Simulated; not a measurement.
# Bismuthene bilayer (AB) in a perpendicular field

Wanted: the out-of-plane response of the bismuthene bilayer (AB). A positive field points along +c.

Main program and level: unnamed code; plane-wave DFT, PBE-D3(BJ), built-in PAW, in the first sound run; inputs show where later runs differ.

## (1) Starting point

The cell holds 4 atoms: 4 Bi. Cell: a = 4.340 Å, b = 4.340 Å, c = 43.980 Å, α = 90.0°, β = 90.0°, γ = 120.0°. Regions: layer 1: bismuthene, 2 atoms (2 Bi); layer 2: bismuthene, 2 atoms (2 Bi). Vacuum lies along c.

## (2) Relaxation

The starting cell is a guess, so the in-plane lattice and the atoms are relaxed first, with the slab cut off from its images along the normal.

The input, input.yaml:

```yaml
crystal:
  lattice:
    - [4.34, 0.0, 0.0]
    - [-2.17, 3.7585502524, 0.0]
    - [0.0, 0.0, 43.9800000012]
  atoms:
    - { symbol: Bi, position: [0.6666666667, 0.3333333333, 0.4263301501] }
    - { symbol: Bi, position: [0.3333333333, 0.6666666667, 0.465893588] }
    - { symbol: Bi, position: [0.0, 0.0, 0.534106412] }
    - { symbol: Bi, position: [0.6666666667, 0.3333333333, 0.5736698499] }
  periodic: [true, true, false]
kpoints:
  mp_grid: { grid: [12, 12, 1] }
hamiltonian:
  xc: pbe
  dispersion: d3bj
scf:
  occupations: { method: fermi_dirac, width: 0.05 }
  convergence: { dr2_threshold: 1.0e-09 }
relax:
  f_tol: 0.004
  max_steps: 90
  cell: {}
output:
  write_potential: true
  write_density: true
  volumetric_format: npy
```

Launch:

```sh
> dft run input.yaml --threads 4 --pin off --max-ram 6144MiB --backend cpu --events-out ev --progress --plain --runs-dir out
```

Numbers of over 12 decimals in the logs are rounded to 6 here.

The log of the run:

```text
Warning: relax.cell: scf.convergence.dr2_threshold = 1e-9 eV is looser than the 1.47280610848e-10 eV advised for a relaxation that steers and ends on the stress (1e-10 eV for each atom of the cell: 4, times the square of relax.cell.stress_2d_tol = 0.05 N/m over 16.5 Å (the atoms' height at the walk's start and 5 Å past either face), 3.034e-2 GPa, over a crystal's default 0.05). What an SCF threshold leaves in a stress goes as its square root, and in the free energy as the threshold itself, and one threshold admits the most on a small cell: [figures from the program's tests cut] Set scf.convergence.dr2_threshold to 1.47280610848e-10 eV or tighter. [rest of the remark cut]
Engine: dft, x86_64-unknown-linux-gnu
Pseudopotentials: kind: paw
Pseudopotential: Bi, paw, valence charge 15, recommended cutoff 420 eV (normal), Bi.paw
Functional definition: PBE
  parameter kappa = 0.804
  parameter beta = 0.066725
  exchange = pbe_x(kappa = kappa, mu = beta*pi^2/3)
  correlation = pbe_c(beta = beta)
Crystal: 4 atoms, lattice volume = 717.407 Å³
Basis set: ecut = 420 eV, 14097 PW (Γ), exchange–correlation on 60×60×600 points (8 copies of the dense FFT grid, shifted against one another)
Bands: 36, of which v1, the nominal top of the filled ones, is band 30 counted from 1 (29 counted from 0)
Symmetry: 12 space group operations
Space group: P-3m1 (ITA 164), of the structure as read, at distance tolerance 9.0e-5 Å
k-points: 19 of 144
Non-local potential: Bi, projectors of the file, l = 0: 2, l = 1: 2, l = 2: 2, l = 3: 2
PAW form: soft (Blöchl's): semilocal exchange-correlation on the pseudo side does not see the compensation charge
PAW one-centre angular grid: Bi, 590 points (default); XC on 64 Gauss nodes
Initial density: superposition of atomic densities (neutral atoms: chi_scale 0, normalization atom), corrected by the library's trained network
Initial wavefunctions: pseudopotential atomic-orbital guess
Functional: x = pbe(κ = 0.804, μ = 0.219515), c = pbe(β = 0.066725)
SCF iter   1: F=—  HF=-49587.099964 eV  |F-HF|=—  |Δ(HF+E_count)|=         —  Δρ=6.95e-4  dr2=1.05e-2  ethr=1.77e-3  ⟨swp⟩=15.9  Hψ=4740  notcnv=0
preconditioner: auto → LDOS  [insulator: Δε(μ)=0.216 eV  Ē_g=7.597 eV  σ=0.050 eV  W_gap=0.70  n_scr=78 (ndim 8)  ℏωp=6.2 eV  f_vac=0.754  D(μ)=0.16/eV (n_scr^D=2)  ε∞_Penn≈1.7  β→1.0]
SCF iter   2: F=—  HF=-49587.113224 eV  |F-HF|=—  |Δ(HF+E_count)|=   1.33e-2  Δρ=1.05e-3  dr2=1.02e-1  ethr=1.74e-5  ⟨swp⟩=3.8  Hψ=1811  notcnv=0  defer=7
SCF iter   3: F=—  HF=-49587.104179 eV  |F-HF|=—  |Δ(HF+E_count)|=   9.05e-3  Δρ=4.37e-4  dr2=1.62e-2  ethr=1.74e-5  ⟨swp⟩=3.4  Hψ=1511  notcnv=0  defer=7
SCF iter   4: F=—  HF=-49587.102549 eV  |F-HF|=—  |Δ(HF+E_count)|=   1.63e-3  Δρ=8.55e-5  dr2=4.07e-4  ethr=1.74e-5  ⟨swp⟩=2.2  Hψ=782  notcnv=0  defer=7
SCF iter   5: F=—  HF=-49587.102437 eV  |F-HF|=—  |Δ(HF+E_count)|=   1.12e-4  Δρ=2.01e-5  dr2=2.60e-5  ethr=6.78e-7  ⟨swp⟩=2.4  Hψ=1237  notcnv=0  defer=7
SCF iter   6: F=—  HF=-49587.102448 eV  |F-HF|=—  |Δ(HF+E_count)|=   1.06e-5  Δρ=9.85e-6  dr2=1.36e-6  ethr=4.34e-8  ⟨swp⟩=3.1  Hψ=1353  notcnv=0  defer=7
SCF iter   7: F=—  HF=-49587.102508 eV  |F-HF|=—  |Δ(HF+E_count)|=   6.02e-5  Δρ=2.48e-6  dr2=6.80e-8  ethr=2.27e-9  ⟨swp⟩=2.9  Hψ=1383  notcnv=0  defer=6
SCF iter   8: F=—  HF=-49587.102508 eV  |F-HF|=—  |Δ(HF+E_count)|=   1.16e-8  Δρ=1.13e-6  dr2=4.77e-8  ethr=1.13e-10  ⟨swp⟩=3.1  Hψ=1483  notcnv=0  defer=6
SCF iter   9: F=—  HF=-49587.102508 eV  |F-HF|=—  |Δ(HF+E_count)|=   3.52e-9  Δρ=4.51e-7  dr2=6.64e-9  ethr=7.96e-11  ⟨swp⟩=2.5  Hψ=1177  notcnv=0  defer=6
SCF iter  10: F=-49587.102508 eV  HF=-49587.102508 eV  |F-HF|=1.24e-10  |Δ(HF+E_count)|=  5.17e-10  Δρ=8.27e-8  dr2=1.45e-10  ethr=1.67e-12  ⟨swp⟩=10.8  Hψ=6063  notcnv=0
SCF 1 converged in 10 iterations: F = -49587.102508 eV  dr2 = 1.45e-10
  greatest PAW one-centre occupation: 0.987 electrons in one spin orbital (limit 2), on the Bi atom at site 2 (counted from 0), in its partial waves of l = 2
relax step   1: F+E_penalty+E_count = -49587.10250794 eV  Δ(F+E_penalty+E_count) = +0.000e0 eV  max|allowed force component| = 2.062e-1 eV/Å  Δτ_max = 0.0000 Å  P = -0.448 N/m  Ω = 717.407 Å³  fix = [c, alpha, beta]  reactions: c -0.000 N/m  (10 SCF iters, accepted)
Crystal: 4 atoms, lattice volume = 717.004 Å³
Basis set: ecut = 420 eV, 14073 PW (Γ), exchange–correlation on 60×60×600 points (8 copies of the dense FFT grid, shifted against one another)
Initial density: handed on by an earlier stage of this run
Initial wavefunctions: those handed on with the density
iter 1 solved again at ethr=1.33e-4 eV; its pass at ethr=3.10e-3 eV (dr2=7.98e-2 eV) is discarded
SCF iter   1: F=—  HF=-49587.160741 eV  |F-HF|=—  |Δ(HF+E_count)|=         —  Δρ=3.32e-3  dr2=8.17e-2  ethr=1.33e-4  ⟨swp⟩=2.6  Hψ=4477  notcnv=0
preconditioner: auto → LDOS  [insulator: Δε(μ)=0.288 eV  Ē_g=7.744 eV  σ=0.050 eV  W_gap=0.83  n_scr=78 (ndim 8)  ℏωp=6.2 eV  f_vac=0.765  D(μ)=0.31/eV (n_scr^D=2)  ε∞_Penn≈1.6  β→1.0]
SCF iter   2: F=—  HF=-49587.226644 eV  |F-HF|=—  |Δ(HF+E_count)|=   6.59e-2  Δρ=2.56e-3  dr2=6.40e-1  ethr=1.33e-4  ⟨swp⟩=5.7  Hψ=1569  notcnv=0  recentre
SCF iter   3: F=—  HF=-49587.161060 eV  |F-HF|=—  |Δ(HF+E_count)|=   6.56e-2  Δρ=1.91e-3  dr2=7.08e-2  ethr=1.33e-4  ⟨swp⟩=5.9  Hψ=1765  notcnv=0
SCF iter   4: F=—  HF=-49587.155217 eV  |F-HF|=—  |Δ(HF+E_count)|=   5.84e-3  Δρ=2.22e-4  dr2=1.64e-4  ethr=1.18e-4  ⟨swp⟩=2.7  Hψ=914  notcnv=0  defer=2
SCF iter   5: F=—  HF=-49587.155133 eV  |F-HF|=—  |Δ(HF+E_count)|=   8.36e-5  Δρ=3.46e-5  dr2=1.77e-5  ethr=2.74e-7  ⟨swp⟩=3.6  Hψ=1471  notcnv=0  defer=2
SCF iter   6: F=—  HF=-49587.155149 eV  |F-HF|=—  |Δ(HF+E_count)|=   1.60e-5  Δρ=1.43e-5  dr2=8.15e-7  ethr=2.95e-8  ⟨swp⟩=3.6  Hψ=1465  notcnv=0  defer=2
SCF iter   7: F=—  HF=-49587.155208 eV  |F-HF|=—  |Δ(HF+E_count)|=   5.93e-5  Δρ=2.73e-6  dr2=4.56e-8  ethr=1.36e-9  ⟨swp⟩=2.6  Hψ=1409  notcnv=0  defer=2
SCF iter   8: F=—  HF=-49587.155208 eV  |F-HF|=—  |Δ(HF+E_count)|=   1.23e-7  Δρ=8.00e-7  dr2=4.75e-9  ethr=7.60e-11  ⟨swp⟩=2.8  Hψ=1407  notcnv=0  defer=2
SCF iter   9: F=-49587.155208 eV  HF=-49587.155208 eV  |F-HF|=1.91e-9  |Δ(HF+E_count)|=   7.89e-9  Δρ=1.74e-7  dr2=1.99e-10  ethr=1.67e-12  ⟨swp⟩=12.3  Hψ=5814  notcnv=0
SCF 2 converged in 9 iterations: F = -49587.155208 eV  dr2 = 1.99e-10
[...]
SCF iter   5: F=—  HF=-49587.151739 eV  |F-HF|=—  |Δ(HF+E_count)|=   7.17e-5  Δρ=2.56e-5  dr2=4.25e-6  ethr=1.90e-7  ⟨swp⟩=3.7  Hψ=1474  notcnv=0  defer=6
SCF iter   6: F=—  HF=-49587.151826 eV  |F-HF|=—  |Δ(HF+E_count)|=   8.66e-5  Δρ=7.72e-6  dr2=7.89e-7  ethr=7.08e-9  ⟨swp⟩=2.9  Hψ=1389  notcnv=0  defer=6
SCF iter   7: F=—  HF=-49587.151826 eV  |F-HF|=—  |Δ(HF+E_count)|=   4.06e-8  Δρ=2.53e-6  dr2=4.68e-8  ethr=1.32e-9  ⟨swp⟩=2.9  Hψ=1437  notcnv=0  defer=6
SCF iter   8: F=—  HF=-49587.151826 eV  |F-HF|=—  |Δ(HF+E_count)|=   2.23e-8  Δρ=6.15e-7  dr2=2.07e-9  ethr=7.79e-11  ⟨swp⟩=3.3  Hψ=1528  notcnv=0  defer=6
SCF iter   9: F=-49587.151826 eV  HF=-49587.151826 eV  |F-HF|=1.15e-9  |Δ(HF+E_count)|=   7.53e-9  Δρ=1.30e-7  dr2=9.24e-11  ethr=1.67e-12  ⟨swp⟩=11.9  Hψ=5541  notcnv=0
SCF 3 converged in 9 iterations: F = -49587.151826 eV  dr2 = 9.24e-11
relax step   3: F+E_penalty+E_count = -49587.15182563 eV  Δ(F+E_penalty+E_count) = +3.383e-3 eV  max|allowed force component| = 1.426e-1 eV/Å  Δτ_max = 0.1729 Å  P = +0.997 N/m  Ω = 721.375 Å³  energy of the carried Pulay correction = -1.413e-4 eV  fix = [c, alpha, beta]  (9 SCF iters, rejected (line search))
[...]
relax step   4: F+E_penalty+E_count = -49587.17090167 eV  Δ(F+E_penalty+E_count) = -1.569e-2 eV  max|allowed force component| = 2.231e-2 eV/Å  Δτ_max = 0.0715 Å  P = +0.294 N/m  Ω = 724.494 Å³  energy of the carried Pulay correction = -2.518e-4 eV  fix = [c, alpha, beta]  reactions: c +0.000 N/m  (9 SCF iters, accepted)
[...]
relax step   5: F+E_penalty+E_count = -49587.16641163 eV  Δ(F+E_penalty+E_count) = +4.490e-3 eV  max|allowed force component| = 1.285e-1 eV/Å  Δτ_max = 0.1000 Å  P = -0.287 N/m  Ω = 743.349 Å³  energy of the carried Pulay correction = -9.099e-4 eV  fix = [c, alpha, beta]  (9 SCF iters, rejected (line search))
[...]
relax step   6: F+E_penalty+E_count = -49587.17342113 eV  Δ(F+E_penalty+E_count) = -2.519e-3 eV  max|allowed force component| = 1.049e-2 eV/Å  Δτ_max = 0.0344 Å  P = +0.053 N/m  Ω = 732.203 Å³  energy of the carried Pulay correction = -5.230e-4 eV  fix = [c, alpha, beta]  reactions: c +0.000 N/m  (8 SCF iters, accepted)
[...]
relax step   7: F+E_penalty+E_count = -49587.17345783 eV  Δ(F+E_penalty+E_count) = -3.669e-5 eV  max|allowed force component| = 1.501e-3 eV/Å  Δτ_max = 0.0071 Å  P = -0.005 N/m  Ω = 733.773 Å³  energy of the carried Pulay correction = -5.778e-4 eV  fix = [c, alpha, beta]  reactions: c -0.000 N/m  (7 SCF iters, accepted)
Initial wavefunctions: pseudopotential atomic-orbital guess (no wavefunctions were taken with the density)
iter 1 solved again at ethr=1.23e-7 eV; its pass at ethr=3.10e-3 eV (dr2=7.40e-5 eV) is discarded
SCF iter   1: F=—  HF=-49587.170622 eV  |F-HF|=—  |Δ(HF+E_count)|=         —  Δρ=6.84e-5  dr2=1.25e-6  ethr=1.23e-7  ⟨swp⟩=7.4  Hψ=7891  notcnv=0
preconditioner: auto → LDOS  [insulator: Δε(μ)=0.345 eV  Ē_g=7.741 eV  σ=0.050 eV  W_gap=0.89  n_scr=78 (ndim 8)  ℏωp=6.1 eV  f_vac=0.768  D(μ)=0.29/eV (n_scr^D=2)  ε∞_Penn≈1.6  β→1.0]
SCF iter   2: F=—  HF=-49587.174030 eV  |F-HF|=—  |Δ(HF+E_count)|=   3.41e-3  Δρ=4.00e-6  dr2=1.47e-6  ethr=2.08e-9  ⟨swp⟩=4.1  Hψ=1560  notcnv=0
SCF iter   3: F=—  HF=-49587.174030 eV  |F-HF|=—  |Δ(HF+E_count)|=   1.21e-7  Δρ=6.79e-6  dr2=4.07e-6  ethr=2.08e-9  ⟨swp⟩=3.6  Hψ=1503  notcnv=0  recentre
SCF iter   4: F=—  HF=-49587.174029 eV  |F-HF|=—  |Δ(HF+E_count)|=   4.22e-7  Δρ=2.20e-6  dr2=6.36e-7  ethr=2.08e-9  ⟨swp⟩=3.3  Hψ=1366  notcnv=0
SCF iter   5: F=—  HF=-49587.174028 eV  |F-HF|=—  |Δ(HF+E_count)|=   9.07e-7  Δρ=6.46e-7  dr2=1.22e-8  ethr=1.06e-9  ⟨swp⟩=2.2  Hψ=783  notcnv=0
SCF iter   6: F=-49587.174029 eV  HF=-49587.174029 eV  |F-HF|=1.64e-7  |Δ(HF+E_count)|=   7.24e-7  Δρ=1.50e-7  dr2=1.94e-10  ethr=1.67e-12  ⟨swp⟩=14.2  Hψ=6900  notcnv=0
SCF 8 converged in 6 iterations: F = -49587.174029 eV  dr2 = 1.94e-10
relax step   8: F+E_penalty+E_count = -49587.17402939 eV  Δ(F+E_penalty+E_count) = -5.716e-4 eV  max|allowed force component| = 1.520e-3 eV/Å  Δτ_max = 0.0000 Å  P = -0.007 N/m  Ω = 733.773 Å³  fix = [c, alpha, beta]  reactions: c -0.000 N/m  stress off target by 6.78e-3 N/m on what of the cell is left free  SCF on the basis re-selected at this cell (its energy is not comparable with the rows above)  (6 SCF iters)
basis re-selected at this cell: Δ(F+E_penalty+E_count) = -5.716e-4 eV, ΔP = -0.002 N/m vs the last step (what re-selecting the basis moved, of the pressure what is left beyond the Pulay correction that the steps carried, after the strain that the cell walked since its last selection, with what the two solves' SCF thresholds leave and, on support functions, any second-order correction that the steps lacked; it is no m [...]
WARN: The input density's exchange-correlation potential varies sharply where the density is thin. Do not read a vacuum level from v_tot or v_xc, or from such a field of the output density. On a cell that repeats whose density bears no net charge and no dipole along the vacuum's axis use v_es (v_loc + v_h of the components); under efield.dipole_correction with no amplitude use v_es + v_field, which holds any external [...]
SCF converged after 6 iterations
Free energy (F): -49587.174029 eV
Harris-Foulkes:  -49587.174029 eV  (|F-HF|=1.64e-7)
Internal energy: -49587.171246 eV  (E = F + TS)
E sigma→0 (E₀):  -49587.172638 eV
Entropy (-TS):   -0.002784 eV (-0.696 meV/atom)
Fermi energy:    -3.849628 eV
--- Per-component energies (eV) ---
  E_band       = -1255.137530
  E_kinetic    = 1209.571666
  E_local      = -169012.018075  (includes V_loc(G=0)·N_el)
  E_nonlocal   = 2237.171221
  E_hartree    = 83014.727975
  E_xc         = -603.514723
  E_vxc        = -574.843803  (∫ρ·V_xc dr)
  E_paw        = -42653.028170  (= ΣΔE_a)
  E_vpaw       = -1144.469609  (= ΣTr[D̂ρ^β])
  E_aug_tail   = -0.001740  (compensation charges beyond the density's cutoff)
  E_ewald      = 76221.211191
  E_disp       = -1.290591  (pairwise vdW)
  E_smearing   = -0.002784  (= −TS)
  E_closure    = 0.000000  (closes the sum)
  Σ components = -49587.174029   (vs F -49587.174029, Δ=0.00e0)
--- Forces (eV/Å), atoms counted from 1 ---
  atom   1  Bi    -0.00000000     0.00000000     0.00139766
  atom   2  Bi     0.00000000    -0.00000000    -0.00151957
  atom   3  Bi    -0.00000000     0.00000000     0.00151957
  atom   4  Bi     0.00000000    -0.00000000    -0.00139766
  max |Σ_I F_I| component: 4.63e-18 eV/Å
--- 2D stress c σ (N/m, compression-positive) ---
       -0.006784      -0.000000       0.000000
       -0.000000      -0.006784       0.000000
        0.000000       0.000000      -0.000000
  P = ½ c Tr σ = -0.0068 N/m
--- Band table (eV; the first three rows and the last of 19) ---
  k-point 0: bands = [... 26 lower, -4.6402, -4.3988, -4.3142, -4.3142, -4.0147, -2.2955, -2.2955, -2.0822, ... 2 higher]
  k-point 1: bands = [... 26 lower, -4.9715, -4.8387, -4.3963, -3.9594, -3.3680, -2.7448, -2.1768, -1.8231, ... 2 higher]
  k-point 2: bands = [... 26 lower, -5.2331, -5.1793, -4.6476, -4.3762, -3.2125, -2.4268, -1.9627, -1.8564, ... 2 higher]
  k-point 18: bands = [... 26 lower, -6.9020, -6.0853, -6.0853, -5.6718, -2.7740, -2.7740, -1.9408, -0.2823, ... 2 higher]
  the weakly bound empty levels are not read free of the cell's end (no_gap_told)
--- Relaxed structure (7 steps of the walk, 5 accepted, 1 SCFs on fresh bases) ---
  F+E_penalty+E_count = -49587.17402939 eV   max|allowed force component| = 1.520e-3 eV/Å   (the final SCF, on the basis selected at the relaxed cell)
  cell:  # Å, volume = 733.7728 Å³
    - [4.389225, 0, 0]
    - [-2.194613, 3.801181, 0]
    - [0, 0, 43.9800000012]
  atoms:
    - { symbol: Bi, position: [0.666667, 0.333333, 0.433075] }
    - { symbol: Bi, position: [0.333333, 0.666667, 0.471522] }
    - { symbol: Bi, position: [1.0943204848722875e-18, 1.1440499510980188e-17, 0.528478] }
    - { symbol: Bi, position: [0.666667, 0.333333, 0.566925] }
```

Elapsed: 26 s, on 4 threads of AMD EPYC 9R45, shared host; peak memory 1.4 GiB; 98 s of CPU time.

Step by step:

```tsv
step	energy less that of the first step (eV)	largest force component (eV/Å)	volume (Å³)
1	0.0000	0.2062	717.41
2	-0.0527	0.2200	717.00
3	-0.0493	0.1426	721.37
4	-0.0684	0.0223	724.49
5	-0.0639	0.1285	743.35
6	-0.0709	0.0105	732.20
7	-0.0709	0.0015	733.77
8*	-0.0715	0.0015	733.77
```

Relaxation steps marked * repeat the geometry before them on a plane-wave basis chosen anew for their cell, so energy and pressure can jump there. Relaxation steps 3, 5 were tried and not accepted.

The run keeps the 12 symmetry operations that it works with, so distortions that break them were not tested.

```tsv
cell as run	before	after	change
a (Å)	4.340	4.389	+1.1 %
b (Å)	4.340	4.389	+1.1 %
```

The atoms that moved most (Å, along periodic axes as changes of fractional coordinates times the final cell, across vacuum about the mean position):

```tsv
atom	dx	dy	dz	length
Bi1	0.000	0.000	0.297	0.297
Bi4	0.000	0.000	-0.297	0.297
Bi3	0.000	0.000	-0.248	0.248
Bi2	0.000	0.000	0.248	0.248
```

The relaxed structure:

```xyz
4
Lattice="4.3892 0.0000 0.0000 -2.1946 3.8012 0.0000 0.0000 0.0000 43.9800" Properties=species:S:1:pos:R:3
Bi    2.1946    1.2671   19.0467
Bi    0.0000    2.5341   20.7375
Bi    0.0000    0.0000   23.2425
Bi    2.1946    1.2671   24.9333
```

This step gave:

```yaml
energy_at_zero_smearing: -49587.1726 eV
```

The lattice constant a goes from 4.340 to 4.389 Å.

(Continued in part 2 of 4.)

[Logs are printed without paths, hosts, clocks, repeated set-up lines and the standing remarks that a program may print on its own settings, such as how far it seeks lower states.]

[Hosts, paths, dates, database ids (printed as entryN), source tags and the programs' standing remarks are cut or masked in the printed files.]

[Maps of the electrostatic potential energy from the program leave out the sawtooth potential of an applied field or a dipole correction, so their vacuum need not be flat; planar profiles and work functions include it.]
